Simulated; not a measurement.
# Band gap of ZrSe2/ZrSe2 (1T multilayer) from density functionals to GW

Aim: the gap of ZrSe2/ZrSe2 (1T multilayer) at several levels of theory on one structure, with the time that each takes.

Calculated with an electronic-structure code; density functionals, hybrids and G0W0, plane waves, PAW.

## Step 1: Starting point

The cell holds 6 atoms: 2 Zr and 4 Se. Its edges and angles: a = 3.712 Å, b = 3.712 Å, c = 41.400 Å, α = 90.0°, β = 90.0°, γ = 120.0°. Regions: layer 1 (ZrSe2), 3 atoms (1 Zr and 2 Se); layer 2 (ZrSe2), 3 atoms (1 Zr and 2 Se). Vacuum lies along c.

Coordinates:

```cif
data_structure
_symmetry_space_group_name_H-M 'P 1'
_symmetry_Int_Tables_number 1
_cell_length_a 3.7125
_cell_length_b 3.7125
_cell_length_c 41.4000
_cell_angle_alpha 90.000
_cell_angle_beta 90.000
_cell_angle_gamma 120.000
_cell_volume 494.15
loop_
_atom_site_label
_atom_site_type_symbol
_atom_site_fract_x
_atom_site_fract_y
_atom_site_fract_z
_atom_site_occupancy
Zr1 Zr 0.00000 0.00000 0.42813 1
Se2 Se 0.33333 0.66667 0.46611 1
Se3 Se 0.66667 0.33333 0.39034 1
Zr4 Zr 0.00000 0.00000 0.57187 1
Se5 Se 0.33333 0.66667 0.60966 1
Se6 Se 0.66667 0.33333 0.53389 1
```

The structure was relaxed with LDA. The runs that relaxed it are not among those shown. The default PAW set here is soft_2. Its files were made with PBE. The Coulomb interaction is cut off across the vacuum.

## Step 2: LDA on the 6×6×1 mesh

Levels along a band path and on the mesh show where this functional puts the band edges.

This step: DFT, LDA, plane waves, PAW.

input.yaml

```yaml
crystal:
  lattice:
    - [3.7124920231, 0.0, 0.0]
    - [-1.8562460115, 3.2151124033, 0.0]
    - [0.0, 0.0, 41.4]
  atoms:
    - { symbol: Zr, position: [0.0, 0.0, 0.4281324749] }
    - { symbol: Se, position: [0.3333333333, 0.6666666667, 0.4661134961] }
    - { symbol: Se, position: [0.6666666667, 0.3333333333, 0.3903370596] }
    - { symbol: Zr, position: [0.0, 0.0, 0.5718675251] }
    - { symbol: Se, position: [0.3333333333, 0.6666666667, 0.6096629404] }
    - { symbol: Se, position: [0.6666666667, 0.3333333333, 0.5338865039] }
  periodic: [true, true, false]
kpoints:
  mp_grid: { grid: [6, 6, 1] }
  band_path:
    path:
      - [0, 0, 0]
      - [0.5, 0, 0]
      - [0.3333333333333, 0.3333333333333, 0]
      - [0, 0, 0]
    npoints: 10
hamiltonian:
  xc: lda
scf:
  occupations: { method: fermi_dirac, width: 0.02 }
  n_extra_bands: 6
output:
  eigenvalues: true
  forces: true
  stress: true
  write_density: true
  write_potential: true
  elf: true
  volumetric_format: npy
```

Run with:

```bash
$ dft run input.yaml --threads 4 --pin off --max-ram 17510MiB --backend cpu --events-out ev --progress --plain --runs-dir out
```

Numbers of over 12 decimals in the logs are rounded to 6 here.

Output:

```text
scf.n_extra_bands = 6 over 44 filled bands (N_el = 88.0): the run solves 50 bands
Engine: dft, aarch64-unknown-linux-gnu
Pseudopotentials: kind: paw
Pseudopotential: Zr, paw, valence charge 12, recommended cutoff 420 eV (normal), Zr.paw
Pseudopotential: Se, paw, valence charge 16, recommended cutoff 420 eV (normal), Se.paw
Functional definition: SPW92
  exchange = slater_x
  correlation = pw_c
Crystal: 6 atoms, lattice volume = 494.154 Å³
Basis set: ecut = 420 eV, 9715 PW (Γ)
Bands: 50, of which v1, the nominal top of the filled ones, is band 44 counted from 1 (43 counted from 0)
Symmetry: 12 space group operations
Space group: P-3m1 (ITA 164), of the structure as read, at distance tolerance 7.9e-5 Å
k-points: 7 of 36
Non-local potential: Zr, projectors of the file, l = 0: 3, l = 1: 2, l = 2: 2, l = 3: 2
Non-local potential: Se, projectors of the file, l = 0: 2, l = 1: 2, l = 2: 3, l = 3: 1
PAW form: soft (Blöchl's): semilocal exchange-correlation on the pseudo side does not see the compensation charge
PAW frozen core: Zr, regenerated for the run's functional, and the local potential with it (the file was generated under x = pbe(κ = 0.804, μ = 0.219515), c = pbe(β = 0.066725))
PAW frozen core: Se, regenerated for the run's functional, and the local potential with it (the file was generated under x = pbe(κ = 0.804, μ = 0.219515), c = pbe(β = 0.066725))
PAW one-centre angular grid: Zr, 590 points (default); XC on 64 Gauss nodes
PAW one-centre angular grid: Se, 590 points (default); XC on 64 Gauss nodes
Initial density: superposition of atomic densities (neutral atoms: chi_scale 0, normalization atom), corrected by the library's trained network
Initial wavefunctions: pseudopotential atomic-orbital guess
Functional: x = slater, c = lda
SCF iter   1: F=—  HF=-29695.854329 eV  |F-HF|=—  |Δ(HF+E_count)|=         —  Δρ=2.60e-3  dr2=3.07e-2  ethr=1.77e-3  ⟨swp⟩=10.6  Hψ=1656  notcnv=0
preconditioner: auto → LDOS  [insulator: Δε(μ)=0.182 eV  Ē_g=7.033 eV  σ=0.020 eV  W_gap=0.98  n_scr=80 (ndim 8)  ℏωp=9.4 eV  f_vac=0.699  D(μ)=0.14/eV (n_scr^D=2)  ε∞_Penn≈2.8  β→1.0]
SCF iter   2: F=—  HF=-29695.847570 eV  |F-HF|=—  |Δ(HF+E_count)|=   6.76e-3  Δρ=1.42e-3  dr2=1.06e-1  ethr=3.49e-5  ⟨swp⟩=4.3  Hψ=1022  notcnv=0  defer=9
SCF iter   3: F=—  HF=-29695.838654 eV  |F-HF|=—  |Δ(HF+E_count)|=   8.92e-3  Δρ=6.57e-4  dr2=2.40e-2  ethr=3.49e-5  ⟨swp⟩=3.1  Hψ=509  notcnv=0  defer=9
SCF iter   4: F=—  HF=-29695.836437 eV  |F-HF|=—  |Δ(HF+E_count)|=   2.22e-3  Δρ=1.73e-4  dr2=1.04e-3  ethr=2.73e-5  ⟨swp⟩=2.9  Hψ=477  notcnv=0  defer=9
SCF iter   5: F=—  HF=-29695.836263 eV  |F-HF|=—  |Δ(HF+E_count)|=   1.73e-4  Δρ=4.07e-5  dr2=7.02e-5  ethr=1.18e-6  ⟨swp⟩=3.0  Hψ=508  notcnv=0  defer=9
SCF iter   6: F=—  HF=-29695.836435 eV  |F-HF|=—  |Δ(HF+E_count)|=   1.71e-4  Δρ=1.27e-5  dr2=3.16e-6  ethr=7.97e-8  ⟨swp⟩=3.0  Hψ=519  notcnv=0  defer=9
SCF iter   7: F=—  HF=-29695.836435 eV  |F-HF|=—  |Δ(HF+E_count)|=   2.19e-7  Δρ=8.66e-6  dr2=1.19e-6  ethr=3.59e-9  ⟨swp⟩=3.0  Hψ=739  notcnv=0  defer=9
SCF iter   8: F=-29695.836434 eV  HF=-29695.836434 eV  |F-HF|=5.65e-9  |Δ(HF+E_count)|=   1.96e-7  Δρ=2.12e-6  dr2=3.32e-8  ethr=1.14e-10  ⟨swp⟩=18.3  Hψ=3510  notcnv=0
SCF 1 converged in 8 iterations: F = -29695.836434 eV  dr2 = 3.32e-8
[...]
NSCF: frozen V_eff on 31 k-points
WARN: The output density's exchange-correlation potential varies sharply where the density is thin. Do not read a vacuum level from v_tot or v_xc, or from such a field of the output density. On a cell that repeats whose density bears no net charge and no dipole along the vacuum's axis use v_es (v_loc + v_h of the components); under efield.dipole_correction with no amplitude use v_es + v_field, which holds any externa [...]
SCF converged after 8 iterations
Free energy (F): -29695.836434 eV
Harris-Foulkes:  -29695.836434 eV  (|F-HF|=5.65e-9)
Internal energy: -29695.836022 eV  (E = F + TS)
E sigma→0 (E₀):  -29695.836228 eV
Entropy (-TS):   -0.000412 eV (-0.069 meV/atom)
Fermi energy:    -5.557964 eV
--- Per-component energies (eV) ---
  E_band       = -3071.597658
  E_kinetic    = 1148.257242
  E_local      = -396093.299386  (includes V_loc(G=0)·N_el)
  E_nonlocal   = -2193.517641
  E_hartree    = 197077.620420
  E_xc         = -738.817737
  E_vxc        = -779.627822  (∫ρ·V_xc dr)
  E_paw        = -13003.514943  (= ΣΔE_a)
  E_vpaw       = 691.320881  (= ΣTr[D̂ρ^β])
  E_aug_tail   = -0.002372  (compensation charges beyond the density's cutoff)
  E_ewald      = 184097.828144
  E_core_change = 9.610251  (= ΣΔE_core)
  E_smearing   = -0.000412  (= −TS)
  E_closure    = -0.000000  (closes the sum)
  Σ components = -29695.836434   (vs F -29695.836434, Δ=0.00e0)
--- Forces (eV/Å), atoms counted from 1 ---
  atom   1  Zr     0.00000000    -0.00000000     0.00061618
  atom   2  Se     0.00000000    -0.00000000     0.00029878
  atom   3  Se    -0.00000000     0.00000000     0.00075298
  atom   4  Zr    -0.00000000     0.00000000    -0.00061618
  atom   5  Se     0.00000000    -0.00000000    -0.00075298
  atom   6  Se    -0.00000000     0.00000000    -0.00029878
  max |Σ_I F_I| component: 1.86e-17 eV/Å
--- 2D stress c σ (N/m, compression-positive) ---
       -0.000197       0.000000       0.000000
        0.000000      -0.000197       0.000000
        0.000000       0.000000       0.000000
  P = ½ c Tr σ = -0.0002 N/m
--- Band table (eV; the first three rows and the last of 7) ---
  k-point 0: bands = [... 40 lower, -5.7858, -5.7858, -5.6383, -5.6383, -4.6842, -4.6842, -4.6613, -4.6613, ... 2 higher]
  k-point 1: bands = [... 40 lower, -6.7755, -6.5329, -6.3604, -6.1217, -4.7426, -4.7244, -3.8702, -3.8409, ... 2 higher]
  k-point 2: bands = [... 40 lower, -7.3196, -6.9498, -6.7320, -6.6589, -5.2662, -5.1550, -3.2719, -3.1998, ... 2 higher]
  k-point 6: bands = [... 40 lower, -8.0491, -7.8460, -7.8460, -7.6000, -3.8722, -3.8370, -3.4486, -3.4486, ... 2 higher]
```

Wall time 7.8 s (4 threads of Arm Neoverse V1, shared host); peak memory 1 GiB; 30 s of CPU time.

This step gave:

```
filled bands                    : 44
gap                             : 0.1689 eV
valence top at                  : Γ
conduction bottom at            : M
least direct gap                : 0.9541 eV
cell height                     : 41.4 Å
thickness between outer atoms   : 9.080 Å
ionisation potential (top face) : 5.638 eV
electron affinity (top face)    : 5.469 eV
```

Over mesh and path the gap is 0.169 eV, from k = Γ to k = (0.500, 0.000, 0.000). The least direct gap found is 0.954 eV, at k = Γ. The program's warnings for this run: xc potential rough in thin density.

## Step 3: LDA+SOC on the 6×6×1 mesh

This run has two-component orbitals with spin-orbit coupling.

This step: DFT, LDA with spin-orbit coupling, plane waves, PAW.

input.yaml, the sections that differ from step 2:

```yaml
kpoints:
  mp_grid: { grid: [6, 6, 1] }
  band_path:
    path: [[0.0, 0.0, 0.0], [0.5, 0.0, 0.0], [0.3333333333, 0.3333333333, 0.0]]
    npoints: 1
scf:
  occupations: { method: fermi_dirac, width: 0.02 }
  n_extra_bands: 12
magnetization:
  noncollinear: true
  spin_orbit: true
output:
  eigenvalues: true
  forces: true
  stress: true
# crystal, hamiltonian: as in step 2
```

Output:

```text
[...]
non-collinear run that drives no moment, with spin-orbit: no starting moment large enough to seed its density (crystal.atoms[].spin), no starting occupations that ask for one, no magnetisation constraint and no magnetic field, so the semilocal B_xc is pinned to zero
Crystal: 6 atoms, lattice volume = 494.154 Å³
Basis set: ecut = 420 eV, 9715 PW (Γ)
Bands: 100, of which v1, the nominal top of the filled ones, is band 88 counted from 1 (87 counted from 0)
Symmetry: 12 space group operations + 12 with time reversal
[...]
k-points: 7 of 36
Projection manifold: j_resolved (fully-relativistic pseudo-atomic orbitals)
[...]
atom   2  Se     0.00000000    -0.00000000     0.02346154
  atom   3  Se    -0.00000000     0.00000000    -0.02582041
  atom   4  Zr    -0.00000000    -0.00000000    -0.00469210
  atom   5  Se     0.00000000    -0.00000000     0.02582041
  atom   6  Se    -0.00000000     0.00000000    -0.02346154
  max |Σ_I F_I| component: 7.01e-18 eV/Å
--- 2D stress c σ (N/m, compression-positive) ---
       -0.210944       0.000000       0.000000
        0.000000      -0.210944       0.000000
        0.000000       0.000000       0.000000
  P = ½ c Tr σ = -0.2109 N/m
--- Band table (eV; the first three rows and the last of 7) ---
  k-point 0: bands = [... 84 lower, -5.6300, -5.6300, -5.4794, -5.4794, -4.6812, -4.6812, -4.6739, -4.6739, ... 8 higher]
  k-point 1: bands = [... 84 lower, -6.3889, -6.3889, -6.0768, -6.0768, -4.7366, -4.7366, -4.7193, -4.7193, ... 8 higher]
  k-point 2: bands = [... 84 lower, -6.8287, -6.8287, -6.5673, -6.5673, -5.2602, -5.2602, -5.1501, -5.1501, ... 8 higher]
  k-point 6: bands = [... 84 lower, -7.8166, -7.8166, -7.5975, -7.5975, -3.8654, -3.8654, -3.8308, -3.8308, ... 8 higher]
[key lines of the parts left out:]
SCF converged after 11 iterations
Magnetization: |M| = 0.0000 μB,  M = (+0.0000, +0.0000, +0.0000) μB
Free energy (F): -29698.104312 eV
Fermi energy:    -5.490174 eV
```

Run time: 42 s. Hardware: 4 threads; peak memory 3 GiB.

This step gave:

```yaml
gap: 0.01564 eV
valence_top_at: Γ
conduction_bottom_at: M
least_direct_gap: 0.7982 eV
cell_height: 41.4 Å
thickness_between_outer_atoms: 9.080 Å
ionisation_potential_top_face: 5.479 eV
electron_affinity_top_face: 5.464 eV
```

Over mesh and listed points the gap is 0.016 eV, from k = Γ to k = (0.500, 0.000, 0.000). The least direct gap found is 0.798 eV, at k = Γ. A gap this narrow can be one between bands that have crossed; their order was not checked. It is no wider than five times the smearing of 0.02 eV. LDA+SOC against LDA: 0.016 − 0.169 = −0.153 eV, with the same mesh, set of files (read in its fully relativistic form for the spin-orbit run) and cutoff, and both edges at the same k points. The spin-orbit run sees mesh and listed points alone, so its gap is an upper bound: the coupling can move an edge off these points, and the change over the zone, its sign included where it is small, is not known. The order of the bands was not checked, so with a gap cut this far they may have crossed.

## Step 4: HSE06 on the 6×6×1 mesh

HSE06 mixes in a quarter of exact exchange at short range.

This step: DFT, HSE06, plane waves, PAW.

Edit input.yaml of step 3 so:

```diff
@@ -19,12 +19,11 @@
 hamiltonian:
-  xc: lda
+  xc: hse06
 scf:
-  occupations: { method: fermi_dirac, width: 0.02 }
-  n_extra_bands: 12
-magnetization:
-  noncollinear: true
-  spin_orbit: true
+  occupations: { method: fixed }
+  n_extra_bands: 6
 output:
   eigenvalues: true
-  forces: true
-  stress: true
+  write_density: true
+  write_potential: true
+  elf: true
+  volumetric_format: npy
```

Output:

```text
[...]
davidson cushion auto → on  (no smearing: the cushion is to keep the highest requested band from converging to the state above it; pin scf.eigensolver.cushion to override)
Crystal: 6 atoms, lattice volume = 494.154 Å³
Basis set: ecut = 420 eV, 9715 PW (Γ)
Bands: 50, of which v1, the nominal top of the filled ones, is band 44 counted from 1 (43 counted from 0)
Symmetry: 12 space group operations
[...]
k-points: 7 of 36
[...]
k-point 0: bands = [... 40 lower, -6.1129, -6.1129, -5.9569, -5.9569, -4.1826, -4.1826, -4.1581, -4.1581, ... 2 higher]
  k-point 1: bands = [... 40 lower, -7.1757, -6.8711, -6.6774, -6.4632, -4.2538, -4.2465, -3.3181, -3.3017, ... 2 higher]
  k-point 2: bands = [... 40 lower, -7.7848, -7.4017, -7.1645, -7.0766, -4.8363, -4.7323, -2.6011, -2.5231, ... 2 higher]
  k-point 6: bands = [... 40 lower, -8.6314, -8.4030, -8.4030, -8.1893, -3.2526, -3.2034, -2.8020, -2.8020, ... 2 higher]
  the weakly bound empty levels are not read free of the cell's end (exact_exchange)
[key lines of the parts left out:]
Free energy (F): -30263.167430 eV
Fermi energy:    -5.956946 eV
```

The job ended after 2.8 min (4 threads; peak memory 8.9 GiB).

This step gave:

- gap: 0.8827 eV
- valence top at: Γ
- conduction bottom at: M
- least direct gap: 1.774 eV
- ionisation potential (top face): 5.957 eV
- electron affinity (top face): 5.074 eV
- exact-exchange fraction: 0.25

Over mesh and listed points the gap is 0.883 eV, from k = Γ to k = (0.500, 0.000, 0.000). The least direct gap found is 1.774 eV, at k = Γ. HSE06 against LDA: 0.883 − 0.169 = +0.714 eV. The runs also differ in occupations, so how much of this comes from the functional alone is not known. The program's warnings for this run: xc potential rough in thin density.

## Step 5: G0W0@LDA, 6×6×1 mesh, 588 empty bands, screening to 65 eV

G0W0 replaces the xc potential by a self-energy built once from the orbitals of the start. Levels are corrected in the window of bands that the input names, at points of the mesh.

This step: G0W0 on LDA, plane waves, PAW.

Edit input.yaml of step 4 so:

```diff
@@ -15,15 +15,12 @@
   mp_grid: { grid: [6, 6, 1] }
-  band_path:
-    path: [[0.0, 0.0, 0.0], [0.5, 0.0, 0.0], [0.3333333333, 0.3333333333, 0.0]]
-    npoints: 1
 hamiltonian:
-  xc: hse06
+  xc: lda
 scf:
   occupations: { method: fixed }
-  n_extra_bands: 6
-output:
-  eigenvalues: true
-  write_density: true
-  write_potential: true
-  elf: true
-  volumetric_format: npy
+  convergence: { dr2_threshold: 1.0e-10 }
+gw:
+  n_empty_bands: 588
+  ecut_chi: 65.0
+  qp_bands: [v2, c2]
+  qp_kpoints: band_edges
+  screening: { model: contour_deformation }
```

Output:

```text
[...]
Crystal: 6 atoms, lattice volume = 494.154 Å³
Basis set: ecut = 420 eV, 9715 PW (Γ)
Bands: 53, of which v1, the nominal top of the filled ones, is band 44 counted from 1 (43 counted from 0)
Symmetry: 12 space group operations
[...]
k-points: 7 of 36
[...]
1    46     -4.7244   -10.5384    -4.5726   -15.8021  0.6930    -3.9954    -4.0333  root
[...]
3    43     -6.9233   -17.1130     1.9249   -15.0934  0.6883    -7.0187    -7.0180  root
     3    44     -6.6708   -17.6115     1.9102   -15.5992  0.6982    -6.7733    -6.7728  root
     3    45     -5.4693   -10.2985    -4.0165   -14.9249  0.7016    -4.8351    -4.8593  root
     3    46     -5.3366   -10.5807    -4.0022   -15.2087  0.7002    -4.6835    -4.7108  root
[key lines of the parts left out:]
SCF converged after 11 iterations
Free energy (F): -29695.836354 eV
Fermi energy:    -5.637556 eV
```

Elapsed: 7.9 min, on 4 threads; peak memory 4.8 GiB.

This step gave:

* bands summed: 632
* plane waves in the screening matrix: 625
* G0W0 gap over the corrected points: 0.7732 eV
* k of the valence top: 0, 0, 0
* k of the conduction bottom: 0, -0.5, 0
* starting gap on the mesh: 0.1683 eV
* Z at the valence top: 0.7094
* Z at the conduction bottom: 0.7016
* least direct G0W0 gap over the corrected points: 1.695 eV

Over 4 of 7 irreducible mesh points the G0W0 gap is 0.773 eV, from k = Γ to k = (0.000, -0.500, 0.000). The LDA gap of this run on the mesh is 0.168 eV. The two states that bound the G0W0 gap lie that far apart at the start, so the correction of the gap is 0.773 − 0.168 = +0.605 eV.

(Continued in part 2 of 2.)

[Paths, hosts, dates, memory and timing lines, banners, echoed tables and standing remarks are left out of the program output.]

[Logs are printed without paths, hosts, clocks, repeated set-up lines and the standing remarks that a program may print on its own settings, such as how far it seeks lower states.]

[Runs of the session that timed out or met a known fault of the program may be left out.]

[Cells called generated may have been cut or substituted from an entry of the Crystallography Open Database or the Materials Project.]

[Hosts, paths, dates, database ids (printed as entryN), source tags and the programs' standing remarks are cut or masked in the printed files.]
